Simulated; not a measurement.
# Quasiparticle gap of OsClF (1T monolayer (Janus)), part 2 of 2

How far does one-shot GW move the PBEsol gap of OsClF (1T monolayer (Janus))?

PBEsol, then G0W0 on it, plane waves, PAW. Known limits of the many-body steps: finite bands, screening cutoff and k mesh; no spin-orbit coupling in G0W0; no spin polarisation; screening cutoff under 40 eV in some runs; crude mesh.

So far. Step 3 (The PBEsol band structure): Over mesh and path the gap is 1.373 eV, from k = (0.150, 0.000, 0.000) to k = (0.233, 0.233, 0.000). The least direct gap found is 1.742 eV, at k = (0.200, 0.200, 0.000). On the 6×6×1 mesh alone the same run gives 1.424 eV, so that mesh misses an edge of PBEsol: 1.424 − 1.373 = +0.051 eV. The program's warnings for this run: xc potential rough in thin density.

In doubt: masses and optical values from hybrid runs of this build are listed as unsure (in some of the runs), which bears on the screening that GW takes from such a start.

**4. G0W0 on the 6×6×1 mesh**

G0W0 replaces the xc potential by a self-energy built once from the orbitals of the start. Levels are corrected in the window of bands that the input names, at points of the mesh.

This step: G0W0 on PBEsol, plane waves, PAW.

File input.yaml:

```yaml
crystal:
  lattice:
    - [3.436665523, 0.0, 0.0]
    - [-1.7183327615, 2.9762396473, 0.0]
    - [0.0, 0.0, 27.4]
  atoms:
    - { symbol: Os, position: [0.0, 0.0, 0.4997844686] }
    - { symbol: F, position: [0.3333333333, 0.6666666667, 0.5383268883] }
    - { symbol: Cl, position: [0.6666666667, 0.3333333333, 0.4616731117] }
  periodic: [true, true, false]
kpoints:
  mp_grid: { grid: [6, 6, 1] }
hamiltonian:
  xc: pbesol
scf:
  occupations: { method: fixed }
  convergence: { dr2_threshold: 1.0e-10 }
gw:
  n_empty_bands: 372
  ecut_chi: 70.0
  qp_bands: [v2, c2]
  qp_kpoints: band_edges
  screening: { model: contour_deformation }
```

Run with:

```sh
$ dft run input.yaml --threads 8 --pin off --max-ram 13824MiB --backend cpu --events-out ev --progress --plain --runs-dir out
```

Numbers of over 12 decimals in the logs are rounded to 6 here.

Log:

```text
[...]
Crystal: 3 atoms, lattice volume = 280.257 Å³
Basis set: ecut = 420 eV, 5431 PW (Γ)
Bands: 19, of which v1, the nominal top of the filled ones, is band 15 counted from 1 (14 counted from 0)
Symmetry: 6 space group operations
[...]
k-points: 7 of 36 (time reversal used)
[...]
SCF iter   1: F=—  HF=-13109.785636 eV  |F-HF|=—  |Δ(HF+E_count)|=         —  Δρ=5.45e-3  dr2=1.11e-1  ethr=1.77e-3  ⟨swp⟩=7.9  Hψ=869  notcnv=0  defer=14
[...]
SCF iter  11: F=-13109.766772 eV  HF=-13109.766772 eV  |F-HF|=2.18e-11  |Δ(HF+E_count)|=  4.27e-10  Δρ=1.48e-7  dr2=5.73e-11  ethr=1.00e-12  ⟨swp⟩=16.0  Hψ=739  notcnv=0
SCF 1 converged in 11 iterations: F = -13109.766772 eV  dr2 = 5.73e-11
[...]
G₀W₀ screening: q 1/7
[... further progress lines ...]
SCF converged after 11 iterations
Free energy (F): -13109.766772 eV
[...]
Internal energy: -13109.766772 eV  (E = F + TS)
E sigma→0 (E₀):  -13109.766772 eV
Fermi energy:    -4.882430 eV
[...]
--- Band table (eV; the first three rows and the last of 7) ---
  k-point 0: bands = [... 11 lower, -9.8817, -6.3363, -6.3363, -4.9456, -2.2989 (-2.2989°), -2.2989 (-2.2989°), -2.1504, -0.7907]
  k-point 1: bands = [... 11 lower, -9.7137, -6.2785, -5.9645, -4.8824, -3.0112, -2.4100, -1.4150, -0.2702]
  k-point 2: bands = [... 11 lower, -9.8186, -6.1911, -5.4333, -5.2258, -3.3374, -2.5144, 0.2199, 0.3939]
  k-point 6: bands = [... 11 lower, -10.5762, -5.8721, -5.6768, -5.2241, -3.2443, -2.4930, 1.0356, 2.2162]
  ° read free of the cell's end (the report's vacuum.weakly_bound_levels)
--- G₀W₀: contour deformation, 7 samples at zero and on the imaginary axis and 2 off it, 36 q-points, 372 empty bands' worth ---
  eigenvalues of the whole cell's RPA ε∞ on this k-mesh (on a slab, of 1 + 4πα/V) = 1.1143, 3.0330, 3.0330; static W/v taken at q = 0 is 0.546475
  gw.qp_kpoints: band_edges: 7 of 7 stored k-points solved, in 1 pass; an edge of the gap read off the rows below is read off those points alone
  `?` marks the rows in doubt; gw_qp.tsv's column doubts and the gw_qp event give each row's grounds
    ik  band        ε_KS         Σx   Σc(E_QP)       V_xc       Z   E_QP_lin       E_QP  E_QP is
     0    14     -6.3363   -25.1341     3.5232   -21.5413  0.5973    -6.4063    -6.4058  root ?
     0    15     -4.9456   -23.2485     2.8396   -20.1833  0.6588    -5.1745    -5.1712  root
     0    16     -2.2989   -17.7188    -4.6236   -23.2400  0.6336    -1.3291    -1.4013  root
     0    17     -2.2989   -17.7188    -4.6236   -23.2400  0.6336    -1.3291    -1.4013  root
     1    14     -5.9645   -25.8354     3.5390   -22.1805  0.6269    -6.0816    -6.0804  root
     1    15     -4.8824   -25.1990     3.1539   -21.8347  0.6602    -5.0954    -5.0927  root
     1    16     -3.0112   -15.3230    -4.1071   -20.2692  0.6833    -2.1133    -2.1721  root
     1    17     -2.4100   -17.6333    -4.6714   -23.2056  0.6408    -1.4271    -1.5092  root
     2    14     -5.4333   -26.5921     3.4319   -23.0287  0.6498    -5.5660    -5.5648  root
     2    15     -5.2258   -25.9296     3.1732   -22.6101  0.6489    -5.3734    -5.3720  root
     2    16     -3.3374   -16.9038    -3.8752   -21.6302  0.6814    -2.4332    -2.4863  root
     2    17     -2.5144   -18.0075    -4.6546   -23.5636  0.6431    -1.5252    -1.6129  root
     3    14     -5.3727   -26.1200     3.5516   -22.4435  0.6407    -5.4987    -5.4976  root
     3    15     -5.2580   -26.7022     3.2753   -23.3134  0.6543    -5.3723    -5.3715  root
     3    16     -3.4589   -18.1468    -4.2980   -23.3615  0.6746    -2.4771    -2.5422  root
     3    17     -2.5043   -18.5131    -4.5444   -23.9500  0.6396    -1.5252    -1.6117  root
     4    14     -5.6727   -25.4461     3.3886   -21.9135  0.6409    -5.8182    -5.8167  root
     4    15     -5.0999   -26.0088     3.1853   -22.6615  0.6539    -5.2635    -5.2618  root
     4    16     -3.3399   -16.1582    -4.2077   -21.2441  0.6825    -2.4033    -2.4617  root
     4    17     -2.6717   -16.7022    -4.3083   -21.8763  0.6642    -1.7345    -1.8060  root
     5    14     -5.4579   -25.7341     3.2255   -22.3714  0.6466    -5.5963    -5.5950  root
     5    15     -5.3106   -26.2613     3.3217   -22.8125  0.6520    -5.4386    -5.4376  root
     5    16     -3.4381   -17.7488    -4.0840   -22.7305  0.6756    -2.4795    -2.5404  root
     5    17     -2.5424   -18.2871    -4.5923   -23.7586  0.6450    -1.5802    -1.6632  root
     6    14     -5.6768   -25.8148     2.8178   -22.8936  0.6537    -5.7808    -5.7802  root
     6    15     -5.2241   -26.3244     3.4462   -22.6859  0.6592    -5.4187    -5.4164  root
     6    16     -3.2443   -18.1385    -3.6857   -22.6788  0.6695    -2.3317    -2.3898  root
     6    17     -2.4930   -19.1533    -4.9912   -25.0377  0.6340    -1.5085    -1.5997  root
```

Run time: 2.4 min. Hardware: 8 threads of Arm Neoverse N1, shared host; peak memory 4.9 GiB.

This step gave:

* bands summed: 387
* plane waves in the screening matrix: 391
* q-points in the mesh: 36
* G0W0 gap over the corrected points: 2.551 eV
* k of the valence top: 0, 0.1667, 0
* k of the conduction bottom: 0, -0.5, 0
* starting gap on the mesh: 1.424 eV
* Z at the valence top: 0.6602
* Z at the conduction bottom: 0.6746
* least direct G0W0 gap over the corrected points: 2.800 eV

Over all 7 irreducible mesh points the G0W0 gap is 2.551 eV, from k = (0.000, 0.167, 0.000) to k = (0.000, -0.500, 0.000). The PBEsol gap of this run on the mesh is 1.424 eV. The two states that bound the G0W0 gap lie that far apart at the start, so the correction of the gap is 2.551 − 1.424 = +1.127 eV. The program marks 1 of the 28 corrected levels as in doubt (Z under floor), neither edge state among them.

Labels follow the order of the start: v1 is the top filled band, c1 the lowest empty one; levels that stay degenerate share a row, the window can cut a multiplet, doubted levels are not marked in this list, bands outside the window were not corrected, and the list may be a part of the corrected levels. The levels before and after the correction (eV, zero at the valence-band top of each column):

```tsv
	conduction bottom	valence top
Kohn-Sham	1.42	0.00
G0W0	2.55	0.00
```

```tsv
	level	occupation	energy (eV)
Kohn-Sham	(0 0.167 0) v2	2	-1.082
Kohn-Sham	(0 0.167 0) v1	2	0.000
Kohn-Sham	(0 0.167 0) c1	0	1.871
Kohn-Sham	(0 0.167 0) c2	0	2.472
Kohn-Sham	(0 -0.5 0) v2	2	-0.490
Kohn-Sham	(0 -0.5 0) v1	2	-0.376
Kohn-Sham	(0 -0.5 0) c1	0	1.424
Kohn-Sham	(0 -0.5 0) c2	0	2.378
G0W0	(0 0.167 0) v2	2	-0.988
G0W0	(0 0.167 0) v1	2	0.000
G0W0	(0 0.167 0) c1	0	2.921
G0W0	(0 0.167 0) c2	0	3.584
G0W0	(0 -0.5 0) v2	2	-0.405
G0W0	(0 -0.5 0) v1	2	-0.279
G0W0	(0 -0.5 0) c1	0	2.551
G0W0	(0 -0.5 0) c2	0	3.481
```

The parts of the quasiparticle energy for the two states that bound the G0W0 gap, in eV on the run's own scale (QP = start + Σx + Σc − Vxc, with Σc at the quasiparticle energy):

```tsv
edge	k	band	start	Σx	Σc	Vxc	Z	QP
valence top	(0.000, 0.167, 0.000)	15	−4.882	−25.199	3.154	−21.835	0.660	−5.093
conduction bottom	(0.000, -0.500, 0.000)	16	−3.459	−18.147	−4.298	−23.361	0.675	−2.542
```

**5. Spin-orbit coupling in PBEsol**

This run has two-component orbitals with spin-orbit coupling.

This step: DFT, PBEsol with spin-orbit coupling, plane waves, PAW.

input.yaml, the sections that differ from step 4:

```yaml
kpoints:
  mp_grid: { grid: [9, 9, 1] }
  band_path:
    path:
      - [0, 0, 0]
      - [0.5, 0, 0]
      - [0.3333333333333, 0.3333333333333, 0]
      - [0, 0, 0]
    npoints: 10
scf:
  occupations: { method: fixed }
  n_extra_bands: 10
magnetization:
  noncollinear: true
  spin_orbit: true
output:
  eigenvalues: true
  forces: true
  stress: true
# crystal, hamiltonian: as in step 4
# gw: removed
```

Log:

```text
[...]
non-collinear run that drives no moment, with spin-orbit: no starting moment large enough to seed its density (crystal.atoms[].spin), no starting occupations that ask for one, no magnetisation constraint and no magnetic field, so the semilocal B_xc is pinned to zero
Crystal: 3 atoms, lattice volume = 280.257 Å³
Basis set: ecut = 420 eV, 5431 PW (Γ), exchange–correlation on 48×48×384 points (8 copies of the dense FFT grid, shifted against one another)
Bands: 40, of which v1, the nominal top of the filled ones, is band 30 counted from 1 (29 counted from 0)
Symmetry: 6 space group operations + 6 with time reversal
[...]
k-points: 12 of 81 (time reversal used)
Projection manifold: j_resolved (fully-relativistic pseudo-atomic orbitals)
[...]
SCF iter   1: F=—  HF=-13139.175416 eV  |F-HF|=—  |Δ(HF+E_count)|=         —  Δρ=3.70e-2  dr2=2.96e0  dr2_m=0.00e0 (ungated)  ethr=3.10e-3  |M|=0.00e0 ∫|m|=0.00e0 μB  |m|>n=0.0e0 m-floor=0.0e0 τ_xc=0.0e0  β_m=0.30  ⟨swp⟩=7.4  Hψ=2646  notcnv=0  defer=72
[...]
SCF iter  10: F=-13138.502272 eV  HF=-13138.502272 eV  |F-HF|=1.59e-8  |Δ(HF+E_count)|=   3.87e-8  Δρ=3.46e-6  dr2=3.13e-8  dr2_m=0.00e0 (ungated)  ethr=3.33e-10  |M|=0.00e0 ∫|m|=0.00e0 μB  |m|>n=0.0e0 m-floor=0.0e0 τ_xc=0.0e0  ⟨swp⟩=38.4  Hψ=5486  notcnv=0
SCF 1 converged in 10 iterations: F = -13138.502272 eV  dr2 = 3.13e-8
[...]
SCF converged after 10 iterations
Magnetization: |M| = 0.0000 μB,  M = (+0.0000, +0.0000, +0.0000) μB
Absolute magnetization: 0.0000 μB (∫|m|)
  site 0: m = (+0.0000, +0.0000, +0.0000) μB, |m| = 0.0000 μB  (R = 0.92 Å)
  site 1: m = (+0.0000, +0.0000, +0.0000) μB, |m| = 0.0000 μB  (R = 0.93 Å)
  site 2: m = (+0.0000, +0.0000, +0.0000) μB, |m| = 0.0000 μB  (R = 0.92 Å)
Free energy (F): -13138.502272 eV
[...]
Internal energy: -13138.502272 eV  (E = F + TS)
E sigma→0 (E₀):  -13138.502272 eV
Fermi energy:    -4.699745 eV
[...]
--- Forces (eV/Å), atoms counted from 1 ---
  atom   1  Os    -0.00000000     0.00000000     0.25063894
  atom   2  F     -0.00000000     0.00000000    -0.01753532
  atom   3  Cl    -0.00000000     0.00000000    -0.23314735
  max |Σ_I F_I| component: 4.37e-5 eV/Å
--- 2D stress c σ (N/m, compression-positive) ---
        0.764107      -0.000000       0.000000
       -0.000000       0.764107       0.000000
        0.000000       0.000000       0.000000
  P = ½ c Tr σ = 0.7641 N/m
--- Band table (eV; the first three rows and the last of 12) ---
  k-point 0: bands = [... 26 lower, -6.3481, -6.3481, -4.8867, -4.8867, -2.3908 (-2.3908°), -2.3908 (-2.3908°), -2.2121 (-2.2121°), -2.2121 (-2.2121°), ... 6 higher]
  k-point 1: bands = [... 26 lower, -6.2128, -6.1742, -4.8948, -4.7408, -2.8040, -2.7004, -2.2982 (-2.2982°), -2.2394 (-2.2394°), ... 6 higher]
  k-point 2: bands = [... 26 lower, -5.8921, -5.8250, -4.9939, -4.7425, -3.3193, -3.0566, -2.4389, -2.3191, ... 6 higher]
  k-point 11: bands = [... 26 lower, -5.9655, -5.3347, -5.2523, -5.0582, -3.3861, -3.1388, -2.4522, -2.2559, ... 6 higher]
  ° read free of the cell's end (the report's vacuum.weakly_bound_levels)
```

Elapsed: 22 s, on 8 threads; peak memory 1.7 GiB; 2.8 min of CPU time.

This step gave:

```
filled bands                    : 30
gap                             : 1.133 eV
valence top at                  : k = (0.100, 0.100, 0.000)
conduction bottom at            : k = (0.200, 0.200, 0.000)
least direct gap                : 1.342 eV
cell height                     : 27.40 Å
thickness between outer atoms   : 2.100 Å
ionisation potential (top face) : 5.343 eV
electron affinity (top face)    : 4.210 eV
```

Over mesh and path the gap is 1.133 eV, from k = (0.100, 0.100, 0.000) to k = (0.200, 0.200, 0.000). The least direct gap found is 1.342 eV, at k = (0.167, 0.167, 0.000). On the 9×9×1 mesh alone the same run gives 1.149 eV, so that mesh misses an edge of PBEsol+SOC: 1.149 − 1.133 = +0.016 eV. PBEsol+SOC against PBEsol: 1.133 − 1.373 = −0.240 eV. The runs also differ in mesh (6×6×1 and 9×9×1), and the valence top and conduction bottom lie at other k points, so how much of this comes from spin-orbit coupling alone is not known.

**6. The runs together**

Each gap is the least one over the points named; times are wall times on shared hosts, not benchmarks. A G0W0 time includes the run's own self-consistent start. Rows marked * are further runs, not shown as steps, whose inputs differ from the G0W0 step on the same start in the columns given; solver thresholds can differ too. Rows marked ? have an edge level that the program doubts.

```tsv
level	mesh	files, cutoff	bands summed, screening	points	gap (eV)	valence top	conduction bottom	least direct gap (eV)	time
PBEsol	6×6×1	soft_2 PAW, 420 eV	-	mesh and path	1.373	(0.150, 0.000, 0.000)	(0.233, 0.233, 0.000)	1.742	3.7 s
PBEsol+SOC	9×9×1	soft_2 PAW, 420 eV	-	mesh and path	1.133	(0.100, 0.100, 0.000)	(0.200, 0.200, 0.000)	1.342	22 s
G0W0@PBEsol*?	6×6×1	soft_2 PAW, 420 eV	76, 21 eV	all 7 irreducible mesh points	2.633	(0.000, 0.167, 0.000)	(0.000, -0.500, 0.000)	2.786	13 s
G0W0@PBEsol*	6×6×1	soft_2 PAW, 420 eV	188, 42 eV	all 7 irreducible mesh points	2.525	(0.000, 0.167, 0.000)	(0.000, -0.500, 0.000)	2.753	36 s
G0W0@PBEsol	6×6×1	soft_2 PAW, 420 eV	387, 70 eV	all 7 irreducible mesh points	2.551	(0.000, 0.167, 0.000)	(0.000, -0.500, 0.000)	2.800	2.4 min
G0W0@PBEsol*	6×6×1	soft_2 PAW, 420 eV	699, 105 eV	all 7 irreducible mesh points	2.569	(0.000, 0.167, 0.000)	(0.167, 0.333, 0.000)	2.818	9.3 min
G0W0@PBEsol*	9×9×1	soft_2 PAW, 420 eV	188, 42 eV	all 12 irreducible mesh points	2.504	(0.000, 0.111, 0.000)	(0.222, 0.222, 0.000)	2.754	2.2 min
G0W0@PBEsol*	3×3×1	soft_2 PAW, 420 eV	188, 42 eV	all 3 irreducible mesh points	2.976	Γ	(0.000, 0.333, 0.000)	3.222	11 s
```

**7. Outcome**

```json
{
 "PBEsol gap over mesh and path": "1.373 eV, from k = (0.150, 0.000, 0.000) to k = (0.233, 0.233, 0.000)",
 "G0W0@PBEsol gap over all 7 irreducible mesh points": "2.551 eV, from k = (0.000, 0.167, 0.000) to k = (0.000, -0.500, 0.000)",
 "PBEsol+SOC gap over mesh and path": "1.133 eV",
 "GW settings": "6×6×1 mesh, 372 empty bands, screening to 70 eV",
 "known limits": "finite bands, screening cutoff and k mesh; no spin-orbit coupling in G0W0; no spin polarisation; screening cutoff under 40 eV in some runs; crude mesh"
}
```

**Reading.** Over all 7 irreducible mesh points the G0W0 gap is 2.551 eV, from k = (0.000, 0.167, 0.000) to k = (0.000, -0.500, 0.000). The PBEsol gap of this run on the mesh is 1.424 eV. The two states that bound the G0W0 gap lie that far apart at the start, so the correction of the gap is 2.551 − 1.424 = +1.127 eV. The valence state moves by −5.093 − (−4.882) = −0.211 eV and the conduction state by −2.542 − (−3.459) = +0.917 eV, on the run's own scale; how far single levels stand from their limit in bands is not shown. Over mesh and path, PBEsol puts the valence top at k = (0.150, 0.000, 0.000) and conduction bottom at k = (0.233, 0.233, 0.000), where no G0W0 correction was computed. The G0W0 gap over the whole zone is therefore not known from this run; at its settings it can only be equal to or under the 2.551 eV found, and no correction is carried over from another point. For the start itself the gap is 1.373 eV over mesh and path and 1.424 eV on the mesh of the G0W0 run. From 76 bands and 21 eV to 699 bands and 105 eV the gap moves by 2.569 − 2.633 = −0.064 eV (rung by rung 2.633, 2.525, 2.551, 2.569 eV); bands and screening cutoff rise together, so their parts are not told apart. The states that bound the gap change along the series, so no limit is drawn and it is not known. With the 9×9×1 mesh in place of the 6×6×1 mesh and all else as in the G0W0@PBEsol row with 188 bands, the gap differs by 2.504 − 2.525 = −0.021 eV, and that of the start by 1.372 − 1.424 = −0.052 eV; an edge lies at another k point, so this need not be the shift of one pair of states. With the 3×3×1 mesh in place of the 6×6×1 mesh and all else as in the G0W0@PBEsol row with 188 bands, the gap differs by 2.976 − 2.525 = +0.451 eV, and that of the start by 1.616 − 1.424 = +0.192 eV; an edge lies at another k point, so this need not be the shift of one pair of states. G0W0 on other starts in this series, not shown as steps and not all at these settings: 4.130 eV on HSE06 (6×6×1, soft_2 PAW, 188 bands, 42 eV). PBEsol+SOC against PBEsol: 1.133 − 1.373 = −0.240 eV. The runs also differ in mesh (6×6×1 and 9×9×1), and the valence top and conduction bottom lie at other k points, so how much of this comes from spin-orbit coupling alone is not known. What spin-orbit coupling does to the G0W0 levels was not computed, so no sum with the G0W0 gap is formed. For the G0W0 step: the program marks 1 of the 28 corrected levels as in doubt (Z under floor), neither edge state among them. The G0W0 runs are scalar-relativistic. The runs have no spin polarisation, and the cell holds Os; whether a magnetic state lies lower is not shown here. Where d states form a band edge, one-shot GW is known to depend on its start; the orbital character of the edges was not analysed here. G0W0 is shown with one set of atomic data (soft_2 PAW), so the error from the files is not known here. A screening cutoff under 40 eV is crude: G0W0@PBEsol with 76 bands at 21 eV. The 3×3×1 mesh is crude for this cell: the images of its supercell lie only 10 Å apart.

[Paths, hosts, dates, memory and timing lines, banners, echoed tables and standing remarks are left out of the program output.]

[Logs are printed without paths, hosts, clocks, repeated set-up lines and the standing remarks that a program may print on its own settings, such as how far it seeks lower states.]

[Runs of the session that timed out or met a known fault of the program may be left out.]

[Cells called generated may have been cut or substituted from an entry of the Crystallography Open Database or the Materials Project.]

[Hosts, paths, dates, database ids (printed as entryN), source tags and the programs' standing remarks are cut or masked in the printed files.]
